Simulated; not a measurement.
# Σ3 (111) boundary in fcc Cu: structure and resistance

How much does the Σ3 (111) boundary in fcc Cu reflect electrons?

Calculated with an electronic-structure code; plane-wave DFT, PBEsol, PAW files; relaxation of a bicrystal slab with its lowest layers held; PAW set soft_1, in the first sound run; inputs show where later runs differ.

Report form: the programs' logs are mostly left out.

## Step 1: Starting point

The cell holds 10 atoms: 10 Cu. Its edges and angles: a = 2.556 Å, b = 2.556 Å, c = 29.784 Å, α = 90.0°, β = 90.0°, γ = 120.0°. It derives from Cu. built on the (1 1 1) plane; 1 overlapping atoms removed and the grains opened by 0 Å. Vacuum lies along c.

## Step 2: Relaxing the bicrystal

The boundary is built by mirroring the lower grain in the boundary plane and removing any atoms that overlap. A thin bicrystal slab is relaxed first, with the lowest layers held and the upper grain free to shift and open.

Input file input.yaml:

```yaml
crystal:
  lattice:
    - [2.5561627297, 0.0, 0.0]
    - [-1.2780813649, 2.2137018601, 0.0]
    - [0.0, 0.0, 29.7838831619]
  atoms:
    - { symbol: Cu, position: [0.6666666666, 0.3333333333, 0.1678760279] }
    - { symbol: Cu, position: [0.9999999999, 1.0, 0.2379507766] }
    - { symbol: Cu, position: [0.3333333333, 0.6666666666, 0.3080255254] }
    - { symbol: Cu, position: [0.6666666666, 0.3333333333, 0.3781002741] }
    - { symbol: Cu, position: [0.0, 0.0, 0.4481750228] }
    - { symbol: Cu, position: [0.6666666666, 0.3333333333, 0.5182497716] }
    - { symbol: Cu, position: [0.3333333333, 0.6666666666, 0.5883245203] }
    - { symbol: Cu, position: [0.9999999999, 1.0, 0.6583992691] }
    - { symbol: Cu, position: [0.6666666666, 0.3333333333, 0.7284740178] }
    - { symbol: Cu, position: [0.3333333332, 0.6666666666, 0.7985487665] }
kpoints:
  mp_grid: { grid: [10, 10, 1] }
hamiltonian:
  xc: pbesol
  pseudopotentials: { kind: paw, paw: { folder: soft_1 }, xc_functional: pbe }
scf:
  occupations: { method: fermi_dirac, width: 0.1 }
relax:
  f_tol: 0.03
  max_steps: 80
  constraints: [{ sites: [0, 1] }]
```

The run is started by

```sh
> dft run input.yaml --threads 4 --pin off --max-ram 15360MiB --backend cpu --events-out ev --progress --plain --runs-dir out
```

The job ended after 42 s (4 threads of Arm Neoverse V1, shared host; peak memory 0.72 GiB).

Step by step:

```csv
step,energy less that of the first step (eV),largest force component (eV/Å)
1,0.0000,0.3096
2,-0.0463,0.2002
3,-0.0708,0.0487
4,-0.0775,0.0226
```

Forces are held to the 6 operations that the run works with; a distortion that breaks them can't arise in this run.

The atoms that moved most (Å):

```csv
atom,dx,dy,dz,length
Cu10,0.000,0.000,-0.533,0.533
Cu9,0.000,0.000,-0.459,0.459
Cu8,0.000,0.000,-0.391,0.391
Cu7,0.000,0.000,-0.331,0.331
Cu6,0.000,0.000,-0.264,0.264
Cu5,0.000,0.000,-0.205,0.205
Cu4,0.000,0.000,-0.142,0.142
Cu3,0.000,0.000,-0.076,0.076
```

This step gave:

```yaml
free_energy: -65886.5900 eV
energy_at_zero_smearing: -65886.5369 eV
fermi_energy: 9.898 eV
```

The largest force component on a free atom ends at 0.023 eV/Å, under the tolerance of 0.03, after 4 steps.

## Step 3: Transmission across the boundary

Bulk layers of each grain are laid under and over the relaxed boundary, and a lead is named in the middle of each, away from the free faces. The mesh across the current, 28×28, is finer than the density's, because channels open and close sharply across the zone. Energies from -0.27 to 0.27 eV in steps of 0.036 eV cover the slope of the Fermi function at 300 K, so the program can form a conductance.

This step: plane-wave DFT, PBEsol, PAW files; ballistic transport by layer matching (Landauer), zero bias; boundary relaxed in a short slab, bulk layers laid on; PAW set soft_1.

System of this step: Σ3 (111) boundary in fcc Cu. The cell holds 22 atoms: 22 Cu. Its edges and angles: a = 2.556 Å, b = 2.556 Å, c = 51.498 Å, α = 90.0°, β = 90.0°, γ = 120.0°. It derives from Cu. Regions: lower grain, 9 atoms (9 Cu); boundary, 6 atoms (6 Cu); upper grain, 7 atoms (7 Cu). Vacuum lies along c.

Input file input.yaml:

```yaml
crystal:
  lattice:
    - [2.5561627297, 0.0, 0.0]
    - [-1.2780813649, 2.2137018601, 0.0]
    - [0.0, 0.0, 51.4984000767]
  atoms:
    - { symbol: Cu, position: [-4.0000000002, -8.0000000001, 0.0776723159] }
    - { symbol: Cu, position: [-3.6666666668, -7.3333333335, 0.1181997522] }
    - { symbol: Cu, position: [-3.3333333335, -6.6666666668, 0.1587271885] }
    - { symbol: Cu, position: [-3.0000000001, -6.0000000001, 0.1992546248] }
    - { symbol: Cu, position: [-2.6666666668, -5.3333333334, 0.2397820612] }
    - { symbol: Cu, position: [-2.3333333334, -4.6666666667, 0.2803094975] }
    - { symbol: Cu, position: [-2.0000000001, -4.0, 0.3208369338] }
    - { symbol: Cu, position: [-1.6666666667, -3.3333333334, 0.3613643701] }
    - { symbol: Cu, position: [-1.3333333334, -2.6666666667, 0.4018918064] }
    - { symbol: Cu, position: [1.0, 1.0, 0.4424192427] }
    - { symbol: Cu, position: [0.3333333333, 0.6666666667, 0.481466741] }
    - { symbol: Cu, position: [0.6666666667, 0.3333333333, 0.5207189328] }
    - { symbol: Cu, position: [0.0, 0.0, 0.5600196607] }
    - { symbol: Cu, position: [0.6666666667, 0.3333333333, 0.599409424] }
    - { symbol: Cu, position: [0.3333333333, 0.6666666667, 0.6386356299] }
    - { symbol: Cu, position: [-1.0, -2.0, 0.6791630662] }
    - { symbol: Cu, position: [-1.3333333334, -2.6666666667, 0.7196905025] }
    - { symbol: Cu, position: [-1.6666666667, -3.3333333334, 0.7602179388] }
    - { symbol: Cu, position: [-2.0000000001, -4.0000000001, 0.8007453752] }
    - { symbol: Cu, position: [-2.3333333334, -4.6666666667, 0.8412728115] }
    - { symbol: Cu, position: [-2.6666666668, -5.3333333334, 0.8818002478] }
    - { symbol: Cu, position: [-3.0000000001, -6.0000000001, 0.9223276841] }
kpoints:
  mp_grid: { grid: [11, 11, 1] }
hamiltonian:
  xc: pbesol
  pseudopotentials: { kind: paw, paw: { folder: soft_1 }, xc_functional: pbe }
scf:
  occupations: { method: fermi_dirac, width: 0.1 }
output:
  transmission:
    leads: [[5, 6], [17, 18]]
    kmesh: [28, 28]
    e_range: [-0.27, 0.27]
    de: 0.036
  write_potential: true
  write_density: true
  volumetric_format: npy
  elf: true
```

Run time: 2.7 min. Hardware: 4 threads; peak memory 2.4 GiB; 10 min of CPU time.

Numbers from this step:

```yaml
free_energy: -144951.9222 eV
energy_at_zero_smearing: -144951.8217 eV
fermi_energy: 13.93 eV
cell_area: 5.659 Å²
step_of_the_lead_s_potential: 6.4 meV
ballistic_conductance_of_the_lead: 1.08e15 S/m²
estimated_errors_of_the_lead_s_conductance: 0, 3.6, 0.4 % (band edges, k-mesh, distance from neutral)
lead_conductance_per_cell: 0.7874 G₀
step_of_the_upper_lead_s_potential: 9 meV
ballistic_conductance_of_the_upper_lead: 1.08e15 S/m²
conductance_of_the_junction: 1.05e15 S/m²
junction_conductance_per_cell: 0.7678 G₀
estimated_errors_of_the_junction_s_conductance: 0, 0, 3.7, 0.2, 0.1 % (energy step, band edges, k-mesh, leads' steps, distance from neutral)
area_resistance_that_the_stack_adds_contact_term_taken_off_spin_by_spin: 0.02349 fΩ m²
```

Per spin. Transmission, zone mean against energy, zero at the Fermi level:

```csv
energy (eV),"transmission, zone mean"
-0.270,0.759
-0.234,0.760
-0.198,0.761
-0.162,0.762
-0.126,0.776
-0.090,0.775
-0.054,0.766
-0.018,0.766
0.018,0.767
0.054,0.767
0.090,0.778
0.126,0.778
0.162,0.776
0.198,0.797
0.234,0.822
0.270,0.821
```

Per spin. Table of open channels, zone mean by energy, zero at the Fermi level:

```csv
energy (eV),lead,upper lead
-0.270,0.784,0.784
-0.234,0.784,0.784
-0.198,0.784,0.784
-0.162,0.784,0.784
-0.126,0.800,0.800
-0.090,0.800,0.800
-0.054,0.800,0.784
-0.018,0.784,0.784
0.018,0.784,0.784
0.054,0.784,0.784
0.090,0.800,0.800
0.126,0.800,0.800
0.162,0.792,0.807
0.198,0.823,0.823
0.234,0.838,0.838
0.270,0.838,0.838
```

Transmission over k1 and k2. At -0.0180 eV from the Fermi level (the log's summary may quote the solved energy on the other side of it).

Values, 12 rows by 16 columns, each cell a mean:
```
0.81 0.97 1.00 1.00 1.00 1.00 1.00 0.99 0.87 0.83 0.26 0.00 0.00 0.00 0.05 0.56
0.99 1.00 1.00 1.00 1.00 1.00 1.00 1.00 1.00 0.99 0.73 0.12 0.00 0.00 0.00 0.00
1.00 1.00 1.00 1.00 1.00 1.00 1.00 1.00 1.00 1.00 1.00 0.92 0.24 0.00 0.00 0.00
1.00 1.00 1.00 1.00 1.00 1.00 1.00 1.00 1.00 1.00 1.00 1.00 1.00 0.51 0.04 0.00
0.95 1.00 1.00 1.00 1.00 1.00 0.71 0.28 0.69 0.96 1.00 1.00 1.00 1.00 0.76 0.60
0.77 0.98 1.00 1.00 1.00 1.00 0.51 0.00 0.00 0.36 0.99 1.00 1.00 1.00 0.99 0.82
0.76 0.89 1.00 1.00 1.00 1.00 0.94 0.32 0.07 0.04 0.75 1.00 1.00 1.00 1.00 0.99
0.67 0.26 0.63 1.00 1.00 1.00 1.00 1.00 0.86 0.78 0.99 1.00 1.00 1.00 1.00 1.00
0.57 0.00 0.02 0.39 1.00 1.00 1.00 1.00 1.00 1.00 1.00 1.00 1.00 1.00 1.00 1.00
0.57 0.00 0.00 0.00 0.18 0.84 1.00 1.00 1.00 1.00 1.00 1.00 1.00 1.00 1.00 1.00
0.63 0.04 0.00 0.00 0.00 0.08 0.75 0.97 1.00 1.00 1.00 1.00 1.00 1.00 1.00 0.99
0.72 0.63 0.42 0.43 0.43 0.43 0.75 0.75 0.79 0.92 0.99 1.00 1.00 1.00 0.97 0.81
```
Columns: k1 (b1) from -0.5 to 0.464; rows upwards: k2 (b2) from -0.5 to 0.464.

Open channels over k1 and k2. At -0.0180 eV from the Fermi level (the log's summary may quote the solved energy on the other side of it).

Values, 12 rows by 16 columns, each cell a mean:
```
1.00 1.00 1.00 1.00 1.00 1.00 1.00 1.00 1.00 1.00 0.29 0.00 0.00 0.00 0.06 0.67
1.00 1.00 1.00 1.00 1.00 1.00 1.00 1.00 1.00 1.00 0.73 0.12 0.00 0.00 0.00 0.00
1.00 1.00 1.00 1.00 1.00 1.00 1.00 1.00 1.00 1.00 1.00 0.92 0.24 0.00 0.00 0.00
1.00 1.00 1.00 1.00 1.00 1.00 1.00 1.00 1.00 1.00 1.00 1.00 1.00 0.51 0.04 0.00
1.00 1.00 1.00 1.00 1.00 1.00 0.73 0.29 0.71 0.96 1.00 1.00 1.00 1.00 0.80 0.71
1.00 1.00 1.00 1.00 1.00 1.00 0.53 0.00 0.00 0.37 1.00 1.00 1.00 1.00 1.00 1.00
1.00 1.00 1.00 1.00 1.00 1.00 0.94 0.33 0.08 0.04 0.76 1.00 1.00 1.00 1.00 1.00
0.69 0.29 0.63 1.00 1.00 1.00 1.00 1.00 0.88 0.80 1.00 1.00 1.00 1.00 1.00 1.00
0.57 0.00 0.02 0.39 1.00 1.00 1.00 1.00 1.00 1.00 1.00 1.00 1.00 1.00 1.00 1.00
0.57 0.00 0.00 0.00 0.18 0.84 1.00 1.00 1.00 1.00 1.00 1.00 1.00 1.00 1.00 1.00
0.69 0.04 0.00 0.00 0.00 0.08 0.80 1.00 1.00 1.00 1.00 1.00 1.00 1.00 1.00 1.00
1.00 0.76 0.43 0.43 0.43 0.43 0.84 1.00 1.00 1.00 1.00 1.00 1.00 1.00 1.00 1.00
```
Columns: k1 (b1) from -0.5 to 0.464; rows upwards: k2 (b2) from -0.5 to 0.464.

ELF in the ca plane at fractional y = 0.000, with atoms of Cu within 0.2 Å of it. It is the smooth field of the valence electrons, not physical close to the nuclei.

Ten even steps from '0' (0.00) to '9' (0.73), each cell a mean:
```
22333333333332246323333333333322363211100000
22322223222232222223222233222222222221100000
22222222222223222222222222222222222222100000
33222222222223332332222222222223333332100000
23222222222223222232222222222222222222100000
22322223222222222223222232222222222221100000
22333223322332234223332233223322342211100000
32343333333332269423433333333322594211100000
```
Columns run along c (16.0 Å, from fractional 0.69 to 1.00 of the cell), rows up along a (2.6 Å). Atoms in or near the plane, at fractional coordinates: Cu at (0.80, 0.00), Cu at (0.92, 0.00).

Electrostatic potential energy in the ca plane at fractional y = 0.000, with atoms of Cu within 0.2 Å of it. With pseudopotentials it is smooth inside the atoms' cores, unlike the true potential.

Ten even steps from '0' (-47 eV) to '9' (19 eV), each cell a mean:
```
16999999999998400169999999999985001699999999
48998899998899732489988999988997324899999999
89987789986789877899877899867899778999999999
99975579875689999999755798756899999999999999
89986689876689988899866899766899888999999999
68988899988899854689888899888998546899999999
27999999999998510279999999999995102699999999
06999999999998400059999999999984000599999999
```
Columns run along c (16.0 Å, from fractional 0.69 to 1.00 of the cell; values clipped at the 3rd and 97th percentile), rows up along a (2.6 Å). Atoms in or near the plane, at fractional coordinates: Cu at (0.80, 0.00), Cu at (0.92, 0.00).

Valence density in the ca plane at fractional y = 0.000, with atoms of Cu within 0.2 Å of it. It is the smooth field of the valence electrons, not physical close to the nuclei.

Ten steps, logarithmic in the rise over the least value, from '0' (0 e/Å³) to '9' (58 e/Å³), each cell a mean:
```
52000000000000378620000000000002786200000000
31001100001000145310011000010001453100000000
10011110011100011100111100111000111000000000
00012210012210000000122100122100000000000000
00012210012110011000122100121100110000000000
21001100011100123210011000111001232000000000
41000000000000267510000000000002675100000000
62000000000001389720000000000013897200000000
```
Columns run along c (16.0 Å, from fractional 0.69 to 1.00 of the cell), rows up along a (2.6 Å). Atoms in or near the plane, at fractional coordinates: Cu at (0.80, 0.00), Cu at (0.92, 0.00).

The larger of the two leads' potential steps is 9 meV from period to period, small in itself. The program estimates the junction's conductance to 3.7 % from the k-mesh, 0.1 % from the leads' distance from neutral and 0.2 % from their steps.

By hand: 1/G − 1/G_lead = 1/1.051 − 1/1.078 = 0.0236 fΩ m² with G in 10¹⁵ S/m².

## Step 4: Specific resistance

This step: plane-wave DFT, PBEsol, PAW files; ballistic transport by layer matching (Landauer), zero bias; specific resistance of the boundary; PAW set soft_1.

Numbers from this step:

```yaml
area_resistance: 0.02519 fΩ m²
t_over_the_leads_mean_channel_count: 0.9734
```

Averaged over the energies near the Fermi level, 97.3 % of the channels pass, which makes 0.0252 fΩ m².

By hand, with T and the leads' channels N averaged over the energies near the Fermi level: RA = A (h/2e²)(1/T − ½[1/N₁ + 1/N₂]) = 5.659×10⁻²⁰ m² × 12 906 Ω × (1/0.7698 − ½[1/0.7921 + 1/0.7895]) = 0.0252 fΩ m².

## Step 5: Single-crystal slab for reference

The free faces cost energy too. A single-crystal slab with the same faces and held layers is relaxed, so that they cancel.

This step: plane-wave DFT, PBEsol, PAW files; relaxation of a single-crystal slab with its lowest layers held; PAW set soft_1.

System of this step: Cu slab, plane (1, 1, 1). The cell holds 10 atoms: 10 Cu. Cell: a = 2.556 Å, b = 2.556 Å, c = 29.784 Å, α = 90.0°, β = 90.0°, γ = 120.0°. It derives from Cu. Vacuum lies along c.

Input file input.yaml:

```yaml
crystal:
  lattice:
    - [2.5561627297, 0.0, 0.0]
    - [-1.2780813649, 2.2137018601, 0.0]
    - [0.0, 0.0, 29.7838831619]
  atoms:
    - { symbol: Cu, position: [0.9999999998, 0.9999999999, 0.1678760279] }
    - { symbol: Cu, position: [0.3333333332, 0.6666666665, 0.2379507766] }
    - { symbol: Cu, position: [0.6666666665, 0.3333333332, 0.3080255254] }
    - { symbol: Cu, position: [0.9999999999, 0.9999999999, 0.3781002741] }
    - { symbol: Cu, position: [0.3333333332, 0.6666666666, 0.4481750228] }
    - { symbol: Cu, position: [0.6666666666, 0.3333333333, 0.5182497716] }
    - { symbol: Cu, position: [0.9999999999, 1.0, 0.5883245203] }
    - { symbol: Cu, position: [0.3333333333, 0.6666666666, 0.6583992691] }
    - { symbol: Cu, position: [0.6666666666, 0.3333333333, 0.7284740178] }
    - { symbol: Cu, position: [0.0, 0.0, 0.7985487665] }
kpoints:
  mp_grid: { grid: [10, 10, 1] }
hamiltonian:
  xc: pbesol
  pseudopotentials: { kind: paw, paw: { folder: soft_1 }, xc_functional: pbe }
scf:
  occupations: { method: fermi_dirac, width: 0.1 }
relax:
  f_tol: 0.03
  max_steps: 80
  constraints: [{ sites: [0, 1] }]
```

The job ended after 42 s (4 threads; peak memory 0.72 GiB; 2.6 min of CPU time).

The steps of the relaxation:

```csv
step,energy less that of the first step (eV),largest force component (eV/Å)
1,0.0000,0.3109
2,-0.0469,0.2012
3,-0.0717,0.0502
4,-0.0788,0.0253
```

The atoms that moved most (Å):

```csv
atom,dx,dy,dz,length
Cu10,0.000,0.000,-0.539,0.539
Cu9,0.000,0.000,-0.465,0.465
Cu8,0.000,0.000,-0.398,0.398
Cu7,0.000,0.000,-0.337,0.337
Cu6,0.000,0.000,-0.271,0.271
Cu5,0.000,0.000,-0.208,0.208
Cu4,0.000,0.000,-0.141,0.141
Cu3,0.000,0.000,-0.076,0.076
```

Final coordinates:

```
Cu
1.0
     2.55616    0.00000    0.00000
    -1.27808    2.21370    0.00000
     0.00000    0.00000   29.78388
Cu
10
Direct
  0.00000 0.00000 0.16788
  0.33333 0.66667 0.23795
  0.66667 0.33333 0.30547
  0.00000 0.00000 0.37337
  0.33333 0.66667 0.44118
  0.66667 0.33333 0.50915
  0.00000 0.00000 0.57701
  0.33333 0.66667 0.64505
  0.66667 0.33333 0.71286
  0.00000 0.00000 0.78045
```

This step gave:

* free energy: -65886.6011 eV
* energy at zero smearing: -65886.5480 eV
* Fermi energy: 9.900 eV

The largest force component on a free atom ends at 0.025 eV/Å, under the tolerance of 0.03, after 4 steps.

## Step 6: Bulk reference

The perfect crystal gives the energy per atom, for the atoms by which bicrystal and slab differ.

This step: plane-wave DFT, PBEsol, PAW files; bulk reference; PAW set soft_1.

System of this step: Cu. Symmetry: Fm-3m, No. 225, cubic system. The conventional cell has a = 3.615 Å, b = 3.615 Å, c = 3.615 Å, α = 90.00°, β = 90.00°, γ = 90.00°. Cu has 12 Cu at 2.56 Å nearest.

input.yaml, the sections that differ from step 5:

```yaml
crystal:
  lattice:
    - [0.0, 1.80748, 1.80748]
    - [1.80748, 0.0, 1.80748]
    - [1.80748, 1.80748, 0.0]
  atoms:
    - { symbol: Cu, position: [0.0, 0.0, 0.0] }
kpoints:
  mp_grid: { grid: [21, 21, 21] }
# hamiltonian, scf: as in step 5
# relax: removed
```

Elapsed: 1 s, on 4 threads; peak memory 0.3 GiB.

Numbers from this step:

- free energy: -6588.7738 eV
- energy at zero smearing: -6588.7684 eV
- Fermi energy: 16.19 eV

## Step 7: Boundary energy

This step: plane-wave DFT, PBEsol, PAW files; bicrystal less single-crystal slab less bulk atoms, a boundary area; PAW set soft_1.

Numbers from this step:

```
excess energy of the cell : 0.01115 eV
boundary energy           : 0.03157 J/m²
```

The boundary costs 0.032 J/m².

By hand: 0.0112 eV / 5.659 Å² × 16.02 = 0.0316 J/m².

## Step 8: Outcome

```yaml
specific_resistance_of_the_boundary: 0.0252 fΩ m²
share_of_channels_that_pass: 0.973
boundary_energy: 0.0316 J/m²
```

**Reading.** The boundary has a specific resistance of 0.025 fΩ m² and an energy of 0.032 J/m². The boundary reflects 2.7 % of the channels; 0.025 fΩ m² is 0.25×10⁻¹² Ω·cm². That equals the resistance of 1.5 nm of bulk Cu at 300 K (measured 1.725 µΩ cm, CRC Handbook of Chemistry and Physics, 84th ed., 2003, Electrical Resistivity of Pure Metals).

[Logs are printed without paths, hosts, clocks, repeated set-up lines and the standing remarks that a program may print on its own settings, such as how far it seeks lower states.]

[Hosts, paths, dates, database ids (printed as entryN), source tags and the programs' standing remarks are cut or masked in the printed files.]
